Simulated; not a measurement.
# Pb3Se2S (Se on 67 % of the S sites, one arrangement): spectral function in the small cell's zone, part 3 of 3

Aim: the bands of Pb3Se2S (Se on 67 % of the S sites, one arrangement) unfolded onto the small cell's zone, to see what the second element does to them. Spin–orbit coupling is left out of the bands unless a step names it.

DFT, PBE, plane-wave PAW, default files, scalar-relativistic.

So far, gap on the k-mesh (eV): step 3 (effective bands) 0.276.

The structure was built from a prototype and need not be the compound's stable phase.

### 4. Another try

In this try the input is made faulty on purpose, to show what that does.

This step: DFT, PBE, plane-wave PAW, default files, scalar-relativistic; changed: scf.mixing = {"algorithm": "anderson", "beta": 1.0, "ndim": 1, "preconditioner": "none"}, scf.max_iter = 50.

input.yaml

```yaml
crystal:
  lattice:
    - [3.0250625, -3.0250625, -6.050125]
    - [3.0250625, 6.050125, 3.0250625]
    - [3.0250625, -3.0250625, 6.050125]
  atoms:
    - { symbol: Pb, position: [0.6731686456, 0.3463372912, 0.0] }
    - { symbol: Pb, position: [0.493498021, -0.0130039579, 0.5] }
    - { symbol: Pb, position: [0.8333333333, 0.6666666667, 0.5] }
    - { symbol: Pb, position: [-0.006501979, -0.0130039579, 0.0] }
    - { symbol: Pb, position: [0.3333333333, 0.6666666667, 0.0] }
    - { symbol: Pb, position: [0.1731686456, 0.3463372912, 0.5] }
    - { symbol: Se, position: [0.7520726774, 0.0041453547, 0.25] }
    - { symbol: S, position: [0.5833333333, 0.6666666667, 0.75] }
    - { symbol: Se, position: [0.9145939893, 0.3291879786, 0.75] }
    - { symbol: S, position: [0.0833333333, 0.6666666667, 0.25] }
    - { symbol: Se, position: [0.4145939893, 0.3291879786, 0.25] }
    - { symbol: Se, position: [0.2520726774, 0.0041453547, 0.75] }
kpoints:
  mp_grid: { grid: [4, 4, 4] }
scf:
  occupations: { method: fermi_dirac, width: 0.02 }
  n_extra_bands: 17
  mixing: { algorithm: anderson, beta: 1.0, ndim: 1, preconditioner: none }
  max_iter: 50
hamiltonian:
  xc: pbe
  pseudopotentials: { kind: paw }
output:
  forces: true
  stress: true
  eigenstates:
    kpoints:
      - [0.0, 0.0, 0.0]
      - [-0.125, 0.25, -0.125]
      - [-0.25, 0.5, -0.25]
      - [-0.375, -0.25, -0.375]
      - [-0.5, 0.0, -0.5]
      - [0.4375, 0.125, -0.3125]
      # [... 11 more points ...]
      - [-0.25, 0.25, -0.25]
      - [-0.375, 0.125, -0.375]
    e_range: [-7.0, 6.0]
    unfold: { supercell_matrix: [[-2, 0, 1], [1, 0, 1], [0, 2, -1]] }
```

Started as:

```
$ dft run input.yaml --threads 8 --pin off --max-ram 12288MiB --backend cpu --events-out ev --progress --plain --runs-dir out
```

Numbers of over 12 decimals in the logs are rounded to 6 here.

The program printed:

```text
scf.n_extra_bands = 17 over 80 filled bands (N_el = 160.0): the run solves 97 bands
Engine: dft, aarch64-unknown-linux-gnu
Pseudopotentials: kind: paw
Pseudopotential: Pb, paw, valence charge 14, recommended cutoff 420 eV (normal), Pb.paw
Pseudopotential: Se, paw, valence charge 16, recommended cutoff 420 eV (normal), Se.paw
Pseudopotential: S, paw, valence charge 6, recommended cutoff 420 eV (normal), S.paw
Functional definition: PBE
  parameter kappa = 0.804
  parameter beta = 0.066725
  exchange = pbe_x(kappa = kappa, mu = beta*pi^2/3)
  correlation = pbe_c(beta = beta)
Crystal: 12 atoms, lattice volume = 332.188 Å³
Basis set: ecut = 420 eV, 6449 PW (Γ), exchange–correlation on 100×100×100 points (8 copies of the dense FFT grid, shifted against one another)
Bands: 97, of which v1, the nominal top of the filled ones, is band 80 counted from 1 (79 counted from 0)
Symmetry: 8 space group operations
Space group: Immm (ITA 71), of the structure as read, at distance tolerance 6.9e-5 Å
k-points: 24 of 64
Non-local potential: Pb, projectors of the file, l = 0: 2, l = 1: 2, l = 2: 2, l = 3: 2
Non-local potential: Se, projectors of the file, l = 0: 2, l = 1: 2, l = 2: 3, l = 3: 1
Non-local potential: S, projectors of the file, l = 0: 2, l = 1: 2, l = 2: 2
PAW form: soft (Blöchl's): semilocal exchange-correlation on the pseudo side does not see the compensation charge
PAW one-centre angular grid: Pb, 590 points (default); XC on 64 Gauss nodes
PAW one-centre angular grid: Se, 590 points (default); XC on 64 Gauss nodes
PAW one-centre angular grid: S, 110 points (default); XC on 64 Gauss nodes
Initial density: superposition of atomic densities (neutral atoms: chi_scale 0, normalization atom), corrected by the library's trained network
Initial wavefunctions: pseudopotential atomic-orbital guess
Functional: x = pbe(κ = 0.804, μ = 0.219515), c = pbe(β = 0.066725)
SCF iter   1: F=—  HF=-95125.432236 eV  |F-HF|=—  |Δ(HF+E_count)|=         —  Δρ=7.16e-4  dr2=2.15e-3  ethr=1.77e-3  ⟨swp⟩=6.1  Hψ=8828  notcnv=0  defer=29
SCF iter   2: F=—  HF=-95125.427443 eV  |F-HF|=—  |Δ(HF+E_count)|=   4.79e-3  Δρ=8.44e-4  dr2=4.12e-3  ethr=1.34e-6  ⟨swp⟩=2.8  Hψ=4909  notcnv=0  defer=249
SCF iter   3: F=—  HF=-95125.430966 eV  |F-HF|=—  |Δ(HF+E_count)|=   3.52e-3  Δρ=1.45e-3  dr2=1.80e-2  ethr=1.34e-6  ⟨swp⟩=3.0  Hψ=4476  notcnv=0  defer=249
SCF iter   4: F=—  HF=-95125.455672 eV  |F-HF|=—  |Δ(HF+E_count)|=   2.47e-2  Δρ=3.53e-3  dr2=1.22e-1  ethr=1.34e-6  ⟨swp⟩=3.8  Hψ=5055  notcnv=0  defer=249
SCF iter   5: F=—  HF=-95125.655538 eV  |F-HF|=—  |Δ(HF+E_count)|=   2.00e-1  Δρ=9.60e-3  dr2=9.59e-1  ethr=1.34e-6  ⟨swp⟩=4.7  Hψ=7022  notcnv=0  defer=248
SCF iter   6: F=—  HF=-95127.468529 eV  |F-HF|=—  |Δ(HF+E_count)|=    1.81e0  Δρ=2.95e-2  dr2=9.84e0  ethr=1.34e-6  ⟨swp⟩=5.3  Hψ=8358  notcnv=0  defer=244
SCF iter   7: F=—  HF=-95146.063853 eV  |F-HF|=—  |Δ(HF+E_count)|=    1.86e1  Δρ=8.47e-2  dr2=8.76e1  ethr=1.34e-6  ⟨swp⟩=7.4  Hψ=11551  notcnv=0  defer=254
SCF iter   8: F=—  HF=-95338.550626 eV  |F-HF|=—  |Δ(HF+E_count)|=    1.92e2  Δρ=2.42e-1  dr2=9.47e2  ethr=1.34e-6  ⟨swp⟩=14.9  Hψ=17494  notcnv=0  defer=228
SCF iter   9: F=—  HF=-97459.509163 eV  |F-HF|=—  |Δ(HF+E_count)|=    2.12e3  Δρ=7.99e-1  dr2=8.72e3  ethr=1.34e-6  ⟨swp⟩=42.5  Hψ=72783  notcnv=6  defer=323
[...]
SCF iter  13: F=—  HF=-134024.770751 eV  |F-HF|=—  |Δ(HF+E_count)|=    2.51e4  Δρ=3.87e0  dr2=8.19e4  ethr=1.34e-6  ⟨swp⟩=46.0  Hψ=166808  notcnv=1460  defer=408
SCF iter  14: F=—  HF=-154634.490202 eV  |F-HF|=—  |Δ(HF+E_count)|=    2.06e4  Δρ=3.77e0  dr2=7.94e4  ethr=1.34e-6  ⟨swp⟩=45.1  Hψ=94463  notcnv=5  defer=364
SCF iter  15: F=—  HF=-131960.421769 eV  |F-HF|=—  |Δ(HF+E_count)|=    2.27e4  Δρ=3.80e0  dr2=8.13e4  ethr=1.34e-6  ⟨swp⟩=46.0  Hψ=161553  notcnv=1364  defer=408
SCF iter  16: F=—  HF=-156634.595195 eV  |F-HF|=—  |Δ(HF+E_count)|=    2.47e4  Δρ=3.81e0  dr2=8.14e4  ethr=1.34e-6  ⟨swp⟩=45.7  Hψ=96543  notcnv=37  defer=390
```

It took 2.5 min on 8 threads of Arm Neoverse N1, shared host; peak memory 2 GiB.

Residual by cycle:

cycle, log10 residual and a bar from the least value:
```
        1       -2.7 
        2       -2.4 #
        4       -0.9 #######
        5        0.0 ##########
        6        1.0 ##############
        8        3.0 ######################
        9        3.9 ##########################
       11        4.8 ##############################
       12        4.9 ##############################
       13        4.9 ##############################
       15        4.9 ##############################
       16        4.9 ##############################
```

The run was cut off at its time limit.

After 16 cycles the residual stands at 81400.

The fault put into the input: mixing far too strong (scf.mixing).

### 5. Results

```yaml
least_gap_of_the_main_run_on_its_meshes_and_path: 0.28 eV
valence_top_among_the_solved_points: 0.00 eV, weight 0.96 at (0.00, 0.50, 0.00) of the small cell's zone
conduction_bottom_among_the_solved_points: 0.28 eV, weight 0.98 at (0.50, 0.50, 0.50) of the small cell's zone
weight_of_the_stored_levels_near_the_edges_6_ev_each_way_at_most_held_by_levels_of_under_half_a_state: 13 %, in 5.5 levels a point
strongest_listed_peak_within_13_ev_of_the_zero_at_1486p7_ev: 12.5 eV binding, led by Se 4s
strongest_listed_peak_within_13_ev_of_the_zero_at_21p2_ev: 2.7 eV binding, mostly Se 4p
```

What this shows: In Pb3Se2S (Se on 67 % of the S sites, one arrangement), 72 % of the unfolded weight of the stored levels near the edges (6 eV each way at most) lies in levels of weight 0.8 or more, which follow one band of the small cell, and 13 % in levels under 0.5; close or degenerate levels can share a band's weight without a visible splitting, and the cell has a gap of 0.28 eV. At 21.2 eV the valence spectrum has its highest listed peaks within 10.7 eV at 0.9 eV (Se 4p), 2.0 eV (Se 4p) and 2.7 eV (Se 4p). At 1486.7 eV the valence spectrum has its highest listed peaks within 13 eV at 0.9 eV (Se 4p), 2.0 eV (Se 4p), 2.7 eV (Se 4p), 8.2 eV (Pb 6s) and 12.5 eV (mixed, Se 4s leading), and the deeper Pb 5d line at 16.9 eV is higher still (without the spin–orbit splitting that a measurement shows). The shell named is the one with most of the intensity, cross sections included, not always the one with most states there. Semilocal functionals put filled localised shells such as Pb 5d too near the top of the filled states. The spectra rest on a 4×4×4 mesh, so closely spaced maxima can be ripples of the mesh. Spin–orbit coupling is left out, which matters for the heavy atoms here. Semilocal Kohn–Sham gaps are too small. Point labels of the unfolded spectra are those of the small cell's ideal zone; band tables of other cells use their own zones, and a strained cell shifts the points a little. One cell of 12 atoms and one direction of each star were sampled; over many such cells the split levels would merge into broadened bands.

[Logs are printed without paths, hosts, clocks, repeated set-up lines and the standing remarks that a program may print on its own settings, such as how far it seeks lower states.]

[Hosts, paths, dates, database ids (printed as entryN), source tags and the programs' standing remarks are cut or masked in the printed files.]

[Maps of the electrostatic potential energy from the program leave out the sawtooth potential of an applied field or a dipole correction, so their vacuum need not be flat; work functions include it.]
